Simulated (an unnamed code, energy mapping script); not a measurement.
# MnSe in the zinc-blende structure: exchange couplings from total energies (isotropic strain to volume × 0.94), part 2 of 2

How strongly do the moments of MnSe in the zinc-blende structure couple under LDA+U (5.2 eV)? The plan is to run several orders and fit a Heisenberg model.

LDA with U = 5.2 eV on Mn d, ortho-atomic projectors; plane waves, U on orthogonalised atomic orbitals unless named otherwise, collinear spin, no spin–orbit coupling.

So far. Step 4 (Run 2 (compensated +−; cell A, 4 atoms)): The run ends antiferromagnetic, 29.71 meV a magnetic atom below the parallel order of its cell. Step 5 (Parallel start in cell B (4 atoms)): The run ends ferromagnetic. For each magnetic atom its energy differs from the parallel run of the first cell by 0.60 meV, an error that one common reference would have brought in.

**6. Run 4 (compensated +−; cell B, 4 atoms)**

This order reverses 8 of the 12 neighbours at 4.19 Å, 0 of the 6 neighbours at 5.93 Å and 16 of the 24 neighbours at 7.26 Å, counted for an average magnetic atom.

input.yaml reads:

```yaml
crystal:
  lattice:
    - [0.0, -2.9645608476, -2.9645608476]
    - [0.0, 2.9645608476, -2.9645608476]
    - [5.9291216952, 0.0, 0.0]
  atoms:
    - { symbol: Mn, position: [0.5, 0.5, 0.5], spin: 4.5 }
    - { symbol: Mn, position: [0.0, 0.0, 0.0], spin: -4.5 }
    - { symbol: Se, position: [0.0, 0.5, 0.75] }
    - { symbol: Se, position: [0.5, 0.0, 0.25] }
magnetization:
  spin_polarized: true
kpoints:
  mp_grid: { grid: [6, 6, 4] }
hamiltonian:
  xc: lda
  hubbard:
    sites:
      - { species: Mn, l: d, u_eff: 5.2 }
      - { site: 0, l: d, u_eff: 5.2, starting_ns: [{ spin: up, occupation_matrix: mn1_major }, { spin: down, occupation_matrix: mn1_minor }] }
      - { site: 1, l: d, u_eff: 5.2, starting_ns: [{ spin: up, occupation_matrix: mn1_minor }, { spin: down, occupation_matrix: mn1_major }] }
    projectors: ortho-atomic
    occupation_matrices:
      mn1_major:
        matrix:
          - [0.998, 0.0, 0.0, 0.0, 0.0]
          - [0.0, 0.996, 0.0, 0.0, 0.0]
          - [0.0, 0.0, 0.996, 0.0, 0.0]
          - [0.0, 0.0, 0.0, 0.998, 0.0]
          - [0.0, 0.0, 0.0, 0.0, 0.996]
      mn1_minor:
        matrix:
          - [0.021, 0.0, 0.0, 0.0, 0.0]
          - [0.0, 0.065, 0.0, 0.0, 0.0]
          - [0.0, 0.0, 0.065, 0.0, 0.0]
          - [0.0, 0.0, 0.0, 0.021, 0.0]
          - [0.0, 0.0, 0.0, 0.0, 0.065]
scf:
  occupations: { method: fermi_dirac, width: 0.03 }
output:
  eigenvalues: true
```

The run is started by

```bash
> dft run input.yaml --threads 4 --pin off --max-ram 8192MiB --backend cpu --events-out ev --progress --plain --runs-dir out
```

Numbers of over 12 decimals in the logs are rounded to 6 here.

The program printed:

```text
[...]
Crystal: 4 atoms, lattice volume = 104.218 Å³
Basis set: ecut = 420 eV, 1999 PW (Γ)
Bands: 43, of which v1, the nominal top of the filled ones, is band 31 counted from 1 (30 counted from 0)
Symmetry: 8 space group operations
[...]
k-points: 30 of 144 (time reversal used)
[...]
Starting moments: Σ|m| = 9 μB on 2 of 4 sites
[...]
k-point 0 ↑: bands = [... 27 lower, 4.4908, 5.8483, 6.0391, 6.0391, 7.9842, 9.2372, 9.5480, 10.0723, ... 8 higher]
  k-point 1 ↑: bands = [... 27 lower, 4.5832, 5.2255, 5.9394, 5.9394, 8.7804, 9.6034, 9.6941, 10.0716, ... 8 higher]
  k-point 2 ↑: bands = [... 27 lower, 4.6914, 4.6914, 5.8237, 5.8237, 9.5205, 9.9851, 10.0709, 10.3490, ... 8 higher]
  k-point 29 ↓: bands = [... 27 lower, 3.8350, 4.2194, 4.2194, 4.3235, 9.3879, 9.3879, 9.8382, 10.0954, ... 8 higher]
Occupation matrices written to <dir>
[key lines of the parts left out:]
SCF converged after 11 iterations
Magnetization: 0.0000 μB (31.0000 up, 31.0000 down)
Free energy (F): -18446.945257 eV
Fermi energy:    7.030338 eV
```

It took 5.1 s on 4 threads of Arm Neoverse V1, shared host; peak memory 0.5 GiB.

The run ends antiferromagnetic, 39.24 meV a magnetic atom below the parallel order of its cell.

**7. Order 5: parallel, cell C of 6 atoms**

The parallel order again, as the reference for this cell.

input.yaml reads:

```yaml
crystal:
  lattice:
    - [0.0, 2.9645608476, 2.9645608476]
    - [-2.9645608476, 0.0, -2.9645608476]
    - [-5.9291216952, -5.9291216952, 5.9291216952]
  atoms:
    - { symbol: Mn, position: [0.0, 0.0, 0.0], spin: 4.5 }
    - { symbol: Mn, position: [0.333333333, 0.666666667, 0.666666667], spin: 4.5 }
    - { symbol: Mn, position: [0.666666667, 0.333333333, 0.333333333], spin: 4.5 }
    - { symbol: Se, position: [0.333333333, 0.666666667, 0.916666667] }
    - { symbol: Se, position: [0.666666667, 0.333333333, 0.583333333] }
    - { symbol: Se, position: [0.0, 0.0, 0.25] }
magnetization:
  spin_polarized: true
kpoints:
  mp_grid: { grid: [7, 7, 3] }
hamiltonian:
  xc: lda
  hubbard:
    sites:
      - { species: Mn, l: d, u_eff: 5.2 }
      - { site: 0, l: d, u_eff: 5.2, starting_ns: [{ spin: up, occupation_matrix: mn1_major }, { spin: down, occupation_matrix: mn1_minor }] }
      - { site: 1, l: d, u_eff: 5.2, starting_ns: [{ spin: up, occupation_matrix: mn1_major }, { spin: down, occupation_matrix: mn1_minor }] }
      - { site: 2, l: d, u_eff: 5.2, starting_ns: [{ spin: up, occupation_matrix: mn1_major }, { spin: down, occupation_matrix: mn1_minor }] }
    projectors: ortho-atomic
    occupation_matrices:
      mn1_major:
        matrix:
          - [0.998, 0.0, 0.0, 0.0, 0.0]
          - [0.0, 0.996, 0.0, 0.0, 0.0]
          - [0.0, 0.0, 0.996, 0.0, 0.0]
          - [0.0, 0.0, 0.0, 0.998, 0.0]
          - [0.0, 0.0, 0.0, 0.0, 0.996]
      mn1_minor:
        matrix:
          - [0.021, 0.0, 0.0, 0.0, 0.0]
          - [0.0, 0.065, 0.0, 0.0, 0.0]
          - [0.0, 0.0, 0.065, 0.0, 0.0]
          - [0.0, 0.0, 0.0, 0.021, 0.0]
          - [0.0, 0.0, 0.0, 0.0, 0.065]
scf:
  occupations: { method: fermi_dirac, width: 0.03 }
output:
  eigenvalues: true
```

The program printed:

```text
[...]
Crystal: 6 atoms, lattice volume = 156.326 Å³
Basis set: ecut = 420 eV, 2981 PW (Γ)
Bands: 64, of which v1, the nominal top of the filled ones, is band 47 counted from 1 (46 counted from 0)
Symmetry: 18 space group operations
[...]
k-points: 20 of 147 (time reversal used)
[...]
Starting moments: Σ|m| = 13.5 μB on 3 of 6 sites
[...]
k-point 0 ↑: bands = [... 43 lower, 1.0024, 1.0024, 3.3178, 3.3178, 6.2269, 6.2269, 6.2269, 6.2269, ... 13 higher]
  k-point 1 ↑: bands = [... 43 lower, 1.0358, 1.1272, 2.3004, 4.5945, 5.9309, 6.0399, 6.0399, 6.5280, ... 13 higher]
  k-point 2 ↑: bands = [... 43 lower, 1.0434, 1.0739, 3.3759, 3.3814, 5.2736, 5.6846, 5.7064, 5.7733, ... 13 higher]
  k-point 19 ↓: bands = [... 43 lower, 9.6729, 9.6752, 9.9513, 9.9942, 10.0163, 10.2147, 10.2971, 10.3496, ... 13 higher]
Occupation matrices written to <dir>
[key lines of the parts left out:]
SCF converged after 12 iterations
Magnetization: 15.0000 μB (54.0000 up, 39.0000 down)
Free energy (F): -27670.301714 eV
Fermi energy:    7.296417 eV
```

Wall time 18 s (4 threads); peak memory 0.68 GiB; 66 s of CPU time.

The run ends ferromagnetic. For each magnetic atom its energy differs from the parallel run of the first cell by 0.08 meV, an error that one common reference would have brought in.

**8. Uncompensated ++− start in cell C (6 atoms)**

This order reverses 4 of the 12 neighbours at 4.19 Å, 4 of the 6 neighbours at 5.93 Å and 12 of the 24 neighbours at 7.26 Å, counted for an average magnetic atom.

Changes to input.yaml since step 7:

```diff
@@ -8,3 +8,3 @@
     - { symbol: Mn, position: [0.333333333, 0.666666667, 0.666666667], spin: 4.5 }
-    - { symbol: Mn, position: [0.666666667, 0.333333333, 0.333333333], spin: 4.5 }
+    - { symbol: Mn, position: [0.666666667, 0.333333333, 0.333333333], spin: -4.5 }
     - { symbol: Se, position: [0.333333333, 0.666666667, 0.916666667] }
@@ -23,3 +23,3 @@
       - { site: 1, l: d, u_eff: 5.2, starting_ns: [{ spin: up, occupation_matrix: mn1_major }, { spin: down, occupation_matrix: mn1_minor }] }
-      - { site: 2, l: d, u_eff: 5.2, starting_ns: [{ spin: up, occupation_matrix: mn1_major }, { spin: down, occupation_matrix: mn1_minor }] }
+      - { site: 2, l: d, u_eff: 5.2, starting_ns: [{ spin: up, occupation_matrix: mn1_minor }, { spin: down, occupation_matrix: mn1_major }] }
     projectors: ortho-atomic
```

The program printed:

```text
[...]
Crystal: 6 atoms, lattice volume = 156.326 Å³
Basis set: ecut = 420 eV, 2981 PW (Γ)
Bands: 64, of which v1, the nominal top of the filled ones, is band 47 counted from 1 (46 counted from 0)
Symmetry: 6 space group operations
[...]
k-points: 20 of 147 (time reversal used)
[...]
Starting moments: Σ|m| = 13.5 μB on 3 of 6 sites
[...]
k-point 0 ↑: bands = [... 43 lower, 5.0708, 6.1975, 6.1975, 6.3039, 6.6654, 6.6654, 7.8401, 9.4325, ... 13 higher]
  k-point 1 ↑: bands = [... 43 lower, 5.0711, 5.7064, 6.2038, 6.2038, 6.6568, 6.6568, 8.4428, 9.2443, ... 13 higher]
  k-point 2 ↑: bands = [... 43 lower, 4.9982, 5.4028, 5.6830, 5.9562, 6.1992, 6.4530, 8.7799, 9.7596, ... 13 higher]
  k-point 19 ↓: bands = [... 43 lower, 5.1014, 9.0302, 9.2771, 9.5256, 9.7096, 9.8642, 10.0057, 10.1275, ... 13 higher]
Occupation matrices written to <dir>
[key lines of the parts left out:]
SCF converged after 11 iterations
Magnetization: 5.0000 μB (49.0000 up, 44.0000 down)
Free energy (F): -27670.362064 eV
Fermi energy:    7.276981 eV
```

Wall time 18 s (4 threads); peak memory 0.7 GiB.

The run ends ferrimagnetic, 20.12 meV a magnetic atom below the parallel order of its cell.

**9. Order 7: parallel, cell D of 6 atoms**

The parallel order again, as the reference for this cell.

This run holds the same structure in another cell (b 4.193 → 5.929 Å, c 10.270 → 7.262 Å, α 90.0 → 114.1°, β 90.0 → 106.8°, γ 120.0 → 90.0°).

input.yaml reads:

```yaml
crystal:
  lattice:
    - [0.0, -2.9645608476, -2.9645608476]
    - [-5.9291216952, 0.0, 0.0]
    - [2.9645608476, 5.9291216952, -2.9645608476]
  atoms:
    - { symbol: Mn, position: [0.666666667, 0.666666667, 0.333333333], spin: 4.5 }
    - { symbol: Mn, position: [0.333333333, 0.333333333, 0.666666667], spin: 4.5 }
    - { symbol: Mn, position: [0.0, 0.0, 0.0], spin: 4.5 }
    - { symbol: Se, position: [0.166666667, 0.416666667, 0.333333333] }
    - { symbol: Se, position: [0.833333333, 0.083333333, 0.666666667] }
    - { symbol: Se, position: [0.5, 0.75, 0.0] }
magnetization:
  spin_polarized: true
kpoints:
  mp_grid: { grid: [6, 6, 6] }
hamiltonian:
  xc: lda
  hubbard:
    sites:
      - { species: Mn, l: d, u_eff: 5.2 }
      - { site: 0, l: d, u_eff: 5.2, starting_ns: [{ spin: up, occupation_matrix: mn1_major }, { spin: down, occupation_matrix: mn1_minor }] }
      - { site: 1, l: d, u_eff: 5.2, starting_ns: [{ spin: up, occupation_matrix: mn1_major }, { spin: down, occupation_matrix: mn1_minor }] }
      - { site: 2, l: d, u_eff: 5.2, starting_ns: [{ spin: up, occupation_matrix: mn1_major }, { spin: down, occupation_matrix: mn1_minor }] }
    projectors: ortho-atomic
    occupation_matrices:
      mn1_major:
        matrix:
          - [0.998, 0.0, 0.0, 0.0, 0.0]
          - [0.0, 0.996, 0.0, 0.0, 0.0]
          - [0.0, 0.0, 0.996, 0.0, 0.0]
          - [0.0, 0.0, 0.0, 0.998, 0.0]
          - [0.0, 0.0, 0.0, 0.0, 0.996]
      mn1_minor:
        matrix:
          - [0.021, 0.0, 0.0, 0.0, 0.0]
          - [0.0, 0.065, 0.0, 0.0, 0.0]
          - [0.0, 0.0, 0.065, 0.0, 0.0]
          - [0.0, 0.0, 0.0, 0.021, 0.0]
          - [0.0, 0.0, 0.0, 0.0, 0.065]
scf:
  occupations: { method: fermi_dirac, width: 0.03 }
output:
  eigenvalues: true
```

The program printed:

```text
[...]
Crystal: 6 atoms, lattice volume = 156.326 Å³
Basis set: ecut = 420 eV, 2995 PW (Γ)
Bands: 64, of which v1, the nominal top of the filled ones, is band 47 counted from 1 (46 counted from 0)
Symmetry: 12 space group operations
[...]
k-points: 46 of 216 (time reversal used)
[...]
Starting moments: Σ|m| = 13.5 μB on 3 of 6 sites
[...]
k-point 0 ↑: bands = [... 43 lower, 1.4827, 1.4827, 2.7356, 2.7356, 3.9389, 3.9389, 5.3668, 5.3668, ... 13 higher]
  k-point 1 ↑: bands = [... 43 lower, 1.2469, 1.4834, 2.7997, 3.0202, 3.9936, 4.2601, 4.9964, 5.7882, ... 13 higher]
  k-point 2 ↑: bands = [... 43 lower, 1.0902, 1.3238, 2.9015, 3.5893, 4.3924, 4.7402, 4.8403, 5.2342, ... 13 higher]
  k-point 45 ↓: bands = [... 43 lower, 9.7561, 9.9072, 9.9398, 9.9509, 10.0608, 10.1756, 10.3874, 10.4597, ... 13 higher]
Occupation matrices written to <dir>
[key lines of the parts left out:]
SCF converged after 12 iterations
Magnetization: 15.0000 μB (54.0000 up, 39.0000 down)
Free energy (F): -27670.301965 eV
Fermi energy:    7.298404 eV
```

Elapsed: 38 s, on 4 threads; peak memory 0.99 GiB.

The run ends ferromagnetic. For each magnetic atom its energy differs from the parallel run of the first cell by 0.00 meV, an error that one common reference would have brought in.

**10. Run 8 (uncompensated ++−; cell D, 6 atoms)**

This order reverses 6.67 of the 12 neighbours at 4.19 Å, 2.67 of the 6 neighbours at 5.93 Å and 8 of the 24 neighbours at 7.26 Å, counted for an average magnetic atom.

Changes to input.yaml since step 9:

```diff
@@ -8,3 +8,3 @@
     - { symbol: Mn, position: [0.333333333, 0.333333333, 0.666666667], spin: 4.5 }
-    - { symbol: Mn, position: [0.0, 0.0, 0.0], spin: 4.5 }
+    - { symbol: Mn, position: [0.0, 0.0, 0.0], spin: -4.5 }
     - { symbol: Se, position: [0.166666667, 0.416666667, 0.333333333] }
@@ -23,3 +23,3 @@
       - { site: 1, l: d, u_eff: 5.2, starting_ns: [{ spin: up, occupation_matrix: mn1_major }, { spin: down, occupation_matrix: mn1_minor }] }
-      - { site: 2, l: d, u_eff: 5.2, starting_ns: [{ spin: up, occupation_matrix: mn1_major }, { spin: down, occupation_matrix: mn1_minor }] }
+      - { site: 2, l: d, u_eff: 5.2, starting_ns: [{ spin: up, occupation_matrix: mn1_minor }, { spin: down, occupation_matrix: mn1_major }] }
     projectors: ortho-atomic
```

The program printed:

```text
[...]
Crystal: 6 atoms, lattice volume = 156.326 Å³
Basis set: ecut = 420 eV, 2995 PW (Γ)
Bands: 64, of which v1, the nominal top of the filled ones, is band 47 counted from 1 (46 counted from 0)
Symmetry: 4 space group operations
[...]
k-points: 46 of 216 (time reversal used)
[...]
Starting moments: Σ|m| = 13.5 μB on 3 of 6 sites
[...]
k-point 0 ↑: bands = [... 43 lower, 4.0264, 4.9321, 5.2396, 6.2172, 6.2448, 6.4179, 7.8702, 9.6686, ... 13 higher]
  k-point 1 ↑: bands = [... 43 lower, 4.1900, 4.7775, 5.4075, 5.7951, 6.1276, 6.4121, 8.3333, 9.5890, ... 13 higher]
  k-point 2 ↑: bands = [... 43 lower, 4.5378, 4.6023, 5.1092, 5.6121, 5.8741, 6.3978, 9.0822, 9.3364, ... 13 higher]
  k-point 45 ↓: bands = [... 43 lower, 5.3685, 9.2260, 9.2989, 9.6905, 9.7997, 9.9222, 10.0338, 10.0827, ... 13 higher]
Occupation matrices written to <dir>
[key lines of the parts left out:]
SCF converged after 13 iterations
Magnetization: 5.0000 μB (49.0000 up, 44.0000 down)
Free energy (F): -27670.401770 eV
Fermi energy:    7.166936 eV
```

It took 50 s on 4 threads; peak memory 1 GiB.

The run ends ferrimagnetic, 33.27 meV a magnetic atom below the parallel order of its cell.

**11. From energies to couplings**

Each energy difference is a sum of couplings weighted by the pairs that the order reverses. A few near shells are fitted to the differences by least squares. Energies are those extrapolated to zero occupation width, not the free energies F.

The orders side by side; each is measured from the parallel order in the same cell and on the same mesh:

| order | atoms | energy (meV a magnetic atom) | moments (μB) | moments kept as typed | opposed neighbours at 4.19, 5.93, 7.26 Å |
| --- | --- | --- | --- | --- | --- |
| parallel in cell A | 4 | 0.00 | 4.48 | yes | 0, 0, 0 |
| compensated +− in cell A | 4 | -29.71 | 4.44 | yes | 6, 6, 12 |
| parallel in cell B | 4 | 0.00 | 4.48 | yes | 0, 0, 0 |
| compensated +− in cell B | 4 | -39.24 | 4.43 | yes | 8, 0, 16 |
| parallel in cell C | 6 | 0.00 | 4.48 | yes | 0, 0, 0 |
| uncompensated ++− in cell C | 6 | -20.12 | 4.44 to 4.46 | yes | 4, 4, 12 |
| parallel in cell D | 6 | 0.00 | 4.48 | yes | 0, 0, 0 |
| uncompensated ++− in cell D | 6 | -33.27 | 4.41 to 4.45 | yes | 6.67, 2.67, 8 |

Fitted to E = −Σ J e·e over ordered pairs of unit vectors (J > 0 favours parallel moments):

| pair | distance (Å) | neighbours | J (meV) |
| --- | --- | --- | --- |
| Mn–Mn | 4.19 | 12 | -2.48 |
| Mn–Mn | 5.93 | 6 | -0.0376 |
| Mn–Mn | 7.26 | 24 | 0.0107 |

Adding the shell at 8.39 Å gives -2.4, -0.023, -0.0030 and -0.035 meV and a mean-field temperature of 76.3 K, an exact solve that tests nothing.

In mean field these couplings order at 76.8 K, and give a Curie–Weiss temperature of -230 K.

**12. Finite temperature**

Mean field ignores fluctuations and overstates the ordering temperature, so the model is also sampled. The heat capacity peaks where order sets in.

Classical unit spins with these couplings on 8×8×4 copies of a cell that holds the lowest order (512 spins), heat-bath sweeps, cooled from random directions, 1009 sweeps to settle and 3027 measured at each temperature, averaged over 4 runs.

| T (K) | order along the lowest pattern | net moment | heat capacity (k_B a spin) |
| --- | --- | --- | --- |
| 9.22 | 0.05 | 0.01 | 1.01 |
| 15.8 | 0.06 | 0.01 | 1.12 |
| 25.6 | 0.09 | 0.01 | 2.67 |
| 32.1 | 0.10 | 0.01 | 1.06 |
| 38.7 | 0.09 | 0.01 | 0.83 |
| 48.5 | 0.08 | 0.02 | 0.65 |
| 55.0 | 0.07 | 0.02 | 0.58 |
| 61.6 | 0.07 | 0.02 | 0.51 |
| 68.1 | 0.07 | 0.02 | 0.43 |
| 78.0 | 0.06 | 0.02 | 0.35 |
| 84.5 | 0.06 | 0.02 | 0.32 |

The smoothed heat capacity peaks at 25.5 K. The order column follows one pattern alone; equivalent domains or another pattern share the rest.

**13. Comparison**

The first set of orders, under LDA+U (5.2 eV), isotropic strain to volume × 1, took 9.7 min of CPU time summed over its finished orders (seed run apart), these 9.8 min.

| quantity | this set | first set |
| --- | --- | --- |
| J at 4.19 Å (4.28 Å in the first set), meV | -2.48 | -1.52 |
| J at 5.93 Å (6.05 Å in the first set), meV | -0.0376 | -0.0114 |
| J at 7.26 Å (7.41 Å in the first set), meV | 0.0107 | 0.00336 |
| ordering temperature, mean field, K | 76.8 | 47.0 |
| heat-capacity peak, Monte Carlo, K | 25.5 | 15.5 |

The coupling that led in the first set goes from -1.52 to -2.48 meV.

**14. Results**

```yaml
lowest_order_tried: compensated +− in cell B
largest_fitted_value_mn_mn_at_4p19_a: -2.48 meV
ordering_temperature_mean_field: 76.8 K
heat_capacity_peak_monte_carlo: 25.5 K
```

Of the orders tried, MnSe in the zinc-blende structure (isotropic strain to volume × 0.94) prefers the order “compensated +− in cell B” under LDA+U (5.2 eV), with 8 of 12 neighbours at 4.19 Å, 0 of 6 neighbours at 5.93 Å and 16 of 24 neighbours at 7.26 Å opposed, and the heat capacity of the fitted model peaks near 26 K (Monte Carlo, classical spins). The model's best pattern is not among the orders that were run. The largest fitted coupling is the Mn–Mn pair at 4.19 Å, antiferromagnetic at -2.5 meV, across a ligand at about 109°. The orders also reverse pairs at 8.39 Å, which are not fitted, so the fitted values hold their part too. With 4 differences for 3 couplings the fit misses by 0.24 meV at most, a small part of the spread. In the fitted orders moments change by up to 1.5 % against the parallel run of the same cell, so their size stays put. Monte Carlo puts the peak at 0.33 of the mean-field temperature, low enough to point to frustration or weakly coupled layers or chains. In tests on simple cubic and body-centred models such peaks lay 5 to 6 % under the bulk value. On cooling, the order along the one computed pattern stays at or under 0.11: the model settles in an equivalent domain, a degenerate mixture or another order. The Curie–Weiss temperature is 9.0 times the peak temperature in size, a mark of frustration. The parallel order holds 5 μB a magnetic atom, spin 2.5; the common factor (S+1)/S would raise the classical 25.5 K to 35.7 K, a correction that often overshoots. The cell was built from a prototype and relaxed before the change was imposed without further relaxation; a distortion that needs a larger cell, or another structure that the compound may prefer, is not captured.

[Logs and program files are shortened in this print: banners, set-up blocks, solver, clock and traceback lines can be left out without a mark of their own.]

[Logs are printed without paths, hosts, clocks, repeated set-up lines and the standing remarks that a program may print on its own settings, such as how far it seeks lower states.]

[Hosts, paths, dates, database ids (printed as entryN), source tags and the programs' standing remarks are cut or masked in the printed files.]

[Where a cell is said to come from a database of computed structures, the database is the Materials Project.]
